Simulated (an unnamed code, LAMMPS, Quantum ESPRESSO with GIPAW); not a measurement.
# 29Si and 11B NMR of a model of amorphous boron-doped silica, part 3 of 4

LAMMPS, the unnamed code and Quantum ESPRESSO with GIPAW; PBE.

So far. Step 3 (Electric field gradients): The largest coupling is 7.2 MHz, on O39 (bridging Si-O-Si).

## (5) Magnetic response

Level of this step: DFT, PBE, plane-wave PAW (pslibrary 1.0.0 recipes), scalar-relativistic, GIPAW shieldings (Quantum ESPRESSO with GIPAW).

Linear response to a magnetic field of long wavelength gives the induced current, and from it the shielding tensor of every atom at once.

Contents of nmr.in:

```
&inputgipaw
  job = 'nmr'
  prefix = 'x'
  tmp_dir = './tmp/'
  restart_mode = 'from_scratch'
  verbosity = 'low'
  q_gipaw = 0.01
  spline_ps = .true.
  conv_threshold = 1.0d-12
  use_nmr_macroscopic_shape = .false.
  pawproj(1) = .true.
  pawproj(2) = .true.
  pawproj(3) = .true.
/
```

The run is started by

```sh
$ mpirun -np 5 gipaw.x -in nmr.in > nmr.out
```

Log:

```text
[banner, memory and clock lines left out]
[a note of our patched build left out]

     Parallelizing q-star over 1 images

     IMPORTANT: XC functional enforced from input :
     Exchange-correlation= PBE
                           (   1   4   3   4   0   0   0)
     Any further DFT definition will be discarded
     Please, verify this is what you really want

     Check: negative core charge=   -0.000003

     negative rho (up, down):  2.931E-04 0.000E+00
[...]
alpha_pv=     38.7254 eV

     spline_ps is .false., expect some extrapolation errors

     q-space interpolation up to    60.00 Rydberg

     GIPAW job: nmr
     NMR macroscopic correction: no
[...]
Computing the magnetic susceptibility     isolve=0    ethr=  0.1000E-11
     Starting from scratch
     k-point #    1 of     1      pool #  1

     End of magnetic susceptibility calculation

     f-sum rule (1st term):
          -210.6849          0.0415          0.0708
             0.0445       -210.7380          0.0887
             0.0664          0.0888       -210.7073

     f-sum rule (2nd term):
            -4.7904         -0.0021          0.0024
            -0.0017         -4.7580         -0.0049
             0.0022         -0.0058         -4.7692

     f-sum rule (should be  -215.5154):
          -215.4753          0.0394          0.0732
             0.0428       -215.4961          0.0838
             0.0686          0.0829       -215.4765

[... susceptibilities left out ...]
     Contributions to the NMR chemical shifts: -------------------------------

     Macroscopic shape contribution in ppm:                    0.00
             0.0000          0.0000          0.0000
             0.0000          0.0000          0.0000
             0.0000          0.0000          0.0000

     Core contribution in ppm:

     Atom  1  Si  pos: (  0.862712  0.834346  0.381731)  core sigma:         837.79
     Atom  2  Si  pos: (  0.093673  0.901001  0.178872)  core sigma:         837.79
     Atom  3  Si  pos: (  0.255351  0.840108  0.790419)  core sigma:         837.79
     Atom  4  Si  pos: (  0.418457  0.515798  0.106651)  core sigma:         837.79
     Atom  5  Si  pos: (  0.320372  0.009940  0.401592)  core sigma:         837.79
[...]
Atom 11  Si  pos: (  0.538260  0.684649  0.372186)  core sigma:         837.79
     Atom 12  B   pos: (  0.668939  0.494103  0.564356)  core sigma:         165.26
     Atom 13  B   pos: (  0.968814  0.213097  0.921667)  core sigma:         165.26
     Atom 14  B   pos: (  0.268015  0.187402  0.662084)  core sigma:         165.26
     Atom 15  B   pos: (  0.048252  0.678766  0.620047)  core sigma:         165.26
     Atom 16  O   pos: (  0.431992  0.354588  0.186294)  core sigma:         271.07
     Atom 17  O   pos: (  0.750245  0.363352  0.576911)  core sigma:         271.07
     Atom 18  O   pos: (  0.183271  0.882787  0.335598)  core sigma:         271.07
     Atom 19  O   pos: (  0.398766  0.065884  0.245370)  core sigma:         271.07
     Atom 20  O   pos: (  0.257939  0.089987  0.781020)  core sigma:         271.07
[...]
Atom 43  O   pos: (  0.696855  0.768970  0.341434)  core sigma:         271.07

     Bare contribution in ppm:

     Atom  1  Si  pos: (  0.862712  0.834346  0.381731)  bare sigma:         -25.48
[...]
Atom  2  Si  pos: (  0.093673  0.901001  0.178872)  bare sigma:         -26.31
[...]
Atom  3  Si  pos: (  0.255351  0.840108  0.790419)  bare sigma:         -25.82
[...]
Atom  4  Si  pos: (  0.418457  0.515798  0.106651)  bare sigma:         -25.87
[...]
Atom  5  Si  pos: (  0.320372  0.009940  0.401592)  bare sigma:         -26.40
[...]
Atom 11  Si  pos: (  0.538260  0.684649  0.372186)  bare sigma:         -26.05
[...]
Atom 19  O   pos: (  0.398766  0.065884  0.245370)  Total sigma:         195.21
[...]
O      19    anisotropy:     69.78    eta:    0.3145
[...]
Atom 20  O   pos: (  0.257939  0.089987  0.781020)  Total sigma:         174.74
[...]
O      20    anisotropy:    -96.81    eta:    0.2522
[...]
Atom 21  O   pos: (  0.834380  0.068478  0.478914)  Total sigma:         196.98
[...]
O      21    anisotropy:     77.26    eta:    0.1372
[...]
Atom 22  O   pos: (  0.576618  0.520444  0.443751)  Total sigma:         157.82
[...]
O      22    anisotropy:   -105.04    eta:    0.5063
[...]
Atom 23  O   pos: (  0.259265  0.516917  0.016692)  Total sigma:         208.41
[...]
O      23    anisotropy:     68.26    eta:    0.3141
[...]
Atom 24  O   pos: (  0.146073  0.792895  0.651633)  Total sigma:         167.25
[...]
O      24    anisotropy:    -92.87    eta:    0.1891
[...]
Atom 25  O   pos: (  0.565785  0.550938  0.002849)  Total sigma:         191.09
[...]
O      25    anisotropy:     77.02    eta:    0.2761
[...]
Atom 26  O   pos: (  0.948933  0.715664  0.491526)  Total sigma:         184.46
[...]
O      26    anisotropy:    -94.50    eta:    0.3625
[...]
Atom 27  O   pos: (  0.690770  0.822314  0.856470)  Total sigma:         209.97
[...]
O      27    anisotropy:     70.24    eta:    0.2010
[...]
Atom 28  O   pos: (  0.675662  0.607118  0.668419)  Total sigma:         167.67
[...]
O      28    anisotropy:   -107.67    eta:    0.4483
[...]
Atom 29  O   pos: (  0.427128  0.648636  0.231685)  Total sigma:         196.21
[...]
O      29    anisotropy:     73.42    eta:    0.2519
[...]
Atom 30  O   pos: (  0.606022  0.208502  0.378280)  Total sigma:         201.17
[...]
O      30    anisotropy:     80.27    eta:    0.1300
[...]
Atom 31  O   pos: (  0.045162  0.148736  0.150057)  Total sigma:         160.38
[...]
O      31    anisotropy:   -106.48    eta:    0.5525
[...]
Atom 32  O   pos: (  0.302850  0.146491  0.519240)  Total sigma:         184.21
[...]
O      32    anisotropy:    -98.46    eta:    0.1185
[...]
Atom 33  O   pos: (  0.440162  0.805027  0.469330)  Total sigma:         190.55
[...]
O      33    anisotropy:     42.73    eta:    0.7991
[...]
Atom 34  O   pos: (  0.935239  0.846386  0.213389)  Total sigma:         195.59
[...]
O      34    anisotropy:     65.52    eta:    0.4983
[...]
Atom 35  O   pos: (  0.622434  0.166752  0.074480)  Total sigma:         216.47
[...]
O      35    anisotropy:     96.10    eta:    0.0274
[...]
Atom 36  O   pos: (  0.242789  0.336206  0.686977)  Total sigma:         176.35
[...]
O      36    anisotropy:    -98.28    eta:    0.3379
[...]
Atom 37  O   pos: (  0.866006  0.123322  0.847638)  Total sigma:         179.14
[...]
O      37    anisotropy:   -106.22    eta:    0.7008
[...]
Atom 38  O   pos: (  0.178739  0.824521  0.036597)  Total sigma:         208.93
[...]
O      38    anisotropy:     75.25    eta:    0.3911
[...]
Atom 39  O   pos: (  0.414395  0.752502  0.780497)  Total sigma:         197.41
[...]
O      39    anisotropy:     79.98    eta:    0.3706
[...]
Atom 40  O   pos: (  0.624143  0.122206  0.680229)  Total sigma:         192.59
[...]
O      40    anisotropy:     60.99    eta:    0.2538
[...]
Atom 41  O   pos: (  0.008021  0.324678  0.876397)  Total sigma:         191.26
[...]
O      41    anisotropy:   -104.84    eta:    0.4599
[...]
Atom 42  O   pos: (  0.047076  0.551883  0.705518)  Total sigma:         182.79
[...]
O      42    anisotropy:    -99.92    eta:    0.3895
[...]
Atom 43  O   pos: (  0.696855  0.768970  0.341434)  Total sigma:         206.98
[...]
O      43    anisotropy:     84.93    eta:    0.1507
[...]
```

This build of gipaw.x prints that it isn't audited and that its numbers are no references by themselves.

The f-sum rule, a check on cutoff and mesh, is missed by at most 0.040 electrons on its diagonal, or 9.3e-4 an atom. Its off-diagonal terms don't vanish on a single k-point.

## (6) Sites, surroundings and shifts

To read the numbers as a spectroscopist would, each atom is sorted by its first and second neighbours.

Reference lines, from the same functional and files: 29Si: δ = (307.6 − σ) / 1.246, zero at TMS, fitted to 11 measured sites in Al2Si2O5(OH)4, Al2SiO5, BaSiO3, Li2Si2O5, LiAlSi2O6, Mg3Si4O10(OH)2, Na2Si2O5, SiO2 and SrLi2SiO4 and others, with a scatter of 1.4 ppm (standard error over the points kept); 11B: δ = (94.1 − σ) / 0.982, zero at BF3·OEt2, fitted to 4 measured sites in BN, Ca(BH4)2, CaB2Si2O8 and Na2Al2B2O7, with a scatter of 0.19 ppm (standard error over the points kept); 17O: δ = (263.5 − σ) / 1.182, zero at liquid water, fitted to 7 measured sites in Al2O3, Li2SO4·H2O, MgO, Na2Si2O5 and SiO2, with a scatter of 5.0 ppm (standard error over the points kept). Those crystals were relaxed in atoms and cell by the unnamed code on the PAW set used for this model (soft_1). The σ that goes into the lines is σ_iso plus the shape term of a spherical sample, 6.9 ppm here. The silicon line rests on four-coordinate oxides alone. NaBH4 (an ordered model of a disordered phase, 8 ppm off the line) was left out of the boron fit. Of the shifts, some of 29Si (fitted from -108.5 to -68 ppm) lie beyond the fitted range, where the error can exceed the scatter.

The shieldings hold no macroscopic shape term. Neighbours count within bond cut-offs, each next neighbour once, also across a shared edge; Qn counts bridges to any network cation, and angles are those at anions between two network cations; modifiers count anions within a fixed reach (Li 2.6, Na and Ca 3.0, Sr 3.2, Ba 3.4, K 3.45 Å to O), and bonds to H stay out of an anion's mean; (×n) marks like atoms. Qn is a tetrahedron with n bridging anions; a number in brackets is a coordination number. C_Q is for 11B and 17O.

```csv
atom,surroundings,further,mean bond (Å),bridge angle (°),σ_iso (ppm),span (ppm),δ_iso (ppm),C_Q (MHz),η_Q
Si1,Q4,"next 1 B, 3 Si",1.644,141,432.4,24.8,-105.6,-,-
Si2,Q4,"next 1 B, 3 Si",1.633,132,418.6,13.8,-94.6,-,-
Si3,Q4,"next 2 B, 2 Si",1.634,147,435.0,12.9,-107.7,-,-
Si4,Q4,next 4 Si,1.631,141,429.1,16.8,-103.0,-,-
Si5,Q4,"next 1 B, 3 Si",1.627,132,420.1,18.9,-95.8,-,-
Si6,Q4,next 4 Si,1.621,153,441.9,17.4,-113.3,-,-
Si7,Q4,"next 3 B, 1 Si",1.631,145,439.1,28.9,-111.0,-,-
Si8,Q4,"next 1 B, 3 Si",1.636,145,435.6,34.7,-108.3,-,-
Si9,Q4,"next 1 B, 3 Si",1.645,142,429.3,23.0,-103.2,-,-
Si10,Q4,"next 1 B, 3 Si",1.639,145,437.9,14.6,-110.1,-,-
Si11,Q4,"next 1 B, 3 Si",1.635,135,424.0,14.7,-98.9,-,-
B12,B[3],next 3 Si,1.378,133,73.9,11.1,13.6,2.53,0.07
B13,B[3],next 3 Si,1.375,138,75.5,14.5,11.9,2.53,0.11
B14,B[3],next 3 Si,1.370,139,76.3,6.7,11.1,2.37,0.13
B15,B[3],next 3 Si,1.374,143,77.3,8.0,10.1,2.32,0.09
O16,bridging Si-O-Si,-,1.613,152,213.3,-,36.7,-6.36,0.15
O17,bridging B-O-Si,-,1.517,130,179.2,-,65.6,-6.68,0.62
O18,bridging Si-O-Si,-,1.618,132,196.6,-,50.8,-5.36,0.24
O19,bridging Si-O-Si,-,1.634,129,195.2,-,52.0,-5.34,0.37
O20,bridging B-O-Si,-,1.508,136,174.7,-,69.3,-6.12,0.31
O21,bridging Si-O-Si,-,1.653,136,197.0,-,50.5,-6.70,0.36
O22,bridging B-O-Si,-,1.508,126,157.8,-,83.6,-5.70,0.37
O23,bridging Si-O-Si,-,1.637,149,208.4,-,40.8,-6.86,0.10
O24,bridging B-O-Si,-,1.504,137,167.2,-,75.7,-6.18,0.27
O25,bridging Si-O-Si,-,1.641,128,191.1,-,55.5,-5.63,0.32
O26,bridging B-O-Si,-,1.509,144,184.5,-,61.1,-6.84,0.36
O27,bridging Si-O-Si,-,1.637,142,210.0,-,39.5,-6.71,0.22
O28,bridging B-O-Si,-,1.501,143,167.7,-,75.3,-6.67,0.54
O29,bridging Si-O-Si,-,1.634,134,196.2,-,51.1,-5.95,0.28
O30,bridging Si-O-Si,-,1.620,170,201.2,-,46.9,-6.99,0.16
O31,bridging B-O-Si,-,1.508,124,160.4,-,81.5,-5.46,0.50
O32,bridging B-O-Si,-,1.492,146,184.2,-,61.3,-6.55,0.35
O33,bridging Si-O-Si,-,1.637,122,190.5,-,55.9,-5.50,0.54
O34,bridging Si-O-Si,-,1.638,127,195.6,-,51.7,-5.72,0.27
O35,bridging Si-O-Si,-,1.625,162,216.5,-,34.0,-6.85,0.09
O36,bridging B-O-Si,-,1.502,134,176.4,-,67.9,-5.96,0.52
O37,bridging B-O-Si,-,1.511,143,179.1,-,65.6,-6.91,0.59
O38,bridging Si-O-Si,-,1.634,147,208.9,-,40.4,-6.79,0.05
O39,bridging Si-O-Si,-,1.634,167,197.4,-,50.1,-7.19,0.13
O40,bridging Si-O-Si,-,1.657,132,192.6,-,54.2,-6.46,0.36
O41,bridging B-O-Si,-,1.495,147,191.3,-,55.3,-6.91,0.64
O42,bridging B-O-Si,-,1.497,149,182.8,-,62.5,-6.85,0.44
O43,bridging Si-O-Si,-,1.632,157,207.0,-,42.0,-6.80,0.11
```

Gathered by surroundings (P_Q = |C_Q| (1 + η²/3)^½):

```csv
nucleus,surroundings,atoms,scale,mean (ppm),range (ppm),mean P_Q (MHz)
29Si,Q4,11,δ_iso,-104.7,-113.3 to -94.6,-
11B,B[3],4,δ_iso,11.7,10.1 to 13.6,2.44
17O,bridging B-O-Si,12,δ_iso,68.7,55.3 to 83.6,6.64
17O,bridging Si-O-Si,16,δ_iso,47.0,34.0 to 55.9,6.39
```

Simulated spectrum: 29Si MAS at 25 kHz, 16.4 T (138.8 MHz), lines broadened by 6 ppm; rigid lattice, with dipolar and J couplings left out.

```json
{"δ (ppm)": "-69.8", "intensity": "0.00"}
{"δ (ppm)": "-71.8", "intensity": "0.00"}
{"δ (ppm)": "-73.7", "intensity": "0.00"}
{"δ (ppm)": "-75.7", "intensity": "0.00"}
{"δ (ppm)": "-77.7", "intensity": "0.01"}
{"δ (ppm)": "-79.6", "intensity": "0.01"}
{"δ (ppm)": "-81.6", "intensity": "0.01"}
{"δ (ppm)": "-83.5", "intensity": "0.01"}
{"δ (ppm)": "-85.5", "intensity": "0.02"}
{"δ (ppm)": "-87.4", "intensity": "0.03"}
{"δ (ppm)": "-89.4", "intensity": "0.07"}
{"δ (ppm)": "-91.3", "intensity": "0.18"}
{"δ (ppm)": "-93.3", "intensity": "0.38"}
{"δ (ppm)": "-95.2", "intensity": "0.55"}
{"δ (ppm)": "-97.2", "intensity": "0.57"}
{"δ (ppm)": "-99.1", "intensity": "0.55"}
{"δ (ppm)": "-101.1", "intensity": "0.62"}
{"δ (ppm)": "-103.0", "intensity": "0.77"}
{"δ (ppm)": "-105.0", "intensity": "0.88"}
{"δ (ppm)": "-106.9", "intensity": "0.97"}
{"δ (ppm)": "-108.4", "intensity": "1.00"}
{"δ (ppm)": "-108.9", "intensity": "1.00"}
{"δ (ppm)": "-110.8", "intensity": "0.88"}
{"δ (ppm)": "-112.8", "intensity": "0.64"}
{"δ (ppm)": "-114.8", "intensity": "0.36"}
{"δ (ppm)": "-116.7", "intensity": "0.16"}
{"δ (ppm)": "-118.7", "intensity": "0.06"}
{"δ (ppm)": "-120.6", "intensity": "0.03"}
{"δ (ppm)": "-122.6", "intensity": "0.02"}
{"δ (ppm)": "-124.5", "intensity": "0.02"}
{"δ (ppm)": "-126.5", "intensity": "0.01"}
{"δ (ppm)": "-128.4", "intensity": "0.01"}
{"δ (ppm)": "-130.4", "intensity": "0.01"}
{"δ (ppm)": "-132.3", "intensity": "0.01"}
{"δ (ppm)": "-134.3", "intensity": "0.00"}
{"δ (ppm)": "-136.2", "intensity": "0.00"}
{"δ (ppm)": "-138.0", "intensity": "0.00"}
```

Well-separated maxima, weaker and overlapping ones left out (ppm: height): -108.4: 1.00.

Simulated spectrum: 11B fast MAS, 9.4 T (128.4 MHz), central transition to second order, lines broadened by 0.6 ppm; rigid lattice, with dipolar and J couplings and satellite transitions left out.

δ (ppm), intensity and a bar:
```
     13.9       0.00 
     13.1       0.00 
     12.2       0.00 
     11.4       0.01 
     10.5       0.16 #####
      9.7       0.36 ###########
      8.9       0.51 ###############
      8.0       0.71 #####################
      7.2       1.00 ##############################
      7.2       1.00 ##############################
      6.3       0.84 #########################
      5.5       0.67 ####################
      4.6       0.60 ##################
      3.8       0.56 #################
      2.9       0.55 ################
      2.1       0.54 ################
      1.2       0.56 #################
      0.4       0.60 ##################
     -0.5       0.69 #####################
     -1.3       0.88 ##########################
     -1.4       0.88 ##########################
     -2.2       0.77 #######################
     -3.0       0.47 ##############
     -3.9       0.19 ######
     -4.7       0.10 ###
     -5.6       0.09 ###
     -6.4       0.08 ###
     -7.3       0.08 ##
     -8.1       0.08 ##
     -9.0       0.08 ##
     -9.8       0.07 ##
    -10.7       0.03 #
    -11.5       0.02 #
    -12.4       0.01 
    -13.2       0.00 
    -14.1       0.00 
    -14.9       0.00 
    -15.7       0.00
```

Well-separated maxima, weaker and overlapping ones left out (ppm: height): 7.2: 1.00, -1.4: 0.88.

[end of part 3 of 4]

[Banner, clock, file and message-heading lines were taken out of the pw.x and gipaw.x logs.]

[Logs are printed without paths, hosts, clocks, repeated set-up lines and the standing remarks that a program may print on its own settings, such as how far it seeks lower states.]

[Hosts, paths, dates, database ids (printed as entryN), source tags and the programs' standing remarks are cut or masked in the printed files.]

[Where a shifted k mesh is named, it is that of the shielding runs; field gradients and relaxations by the unnamed code can have run on the unshifted mesh.]

[This study's Quantum ESPRESSO runs used a patched development version (8.0dev).]
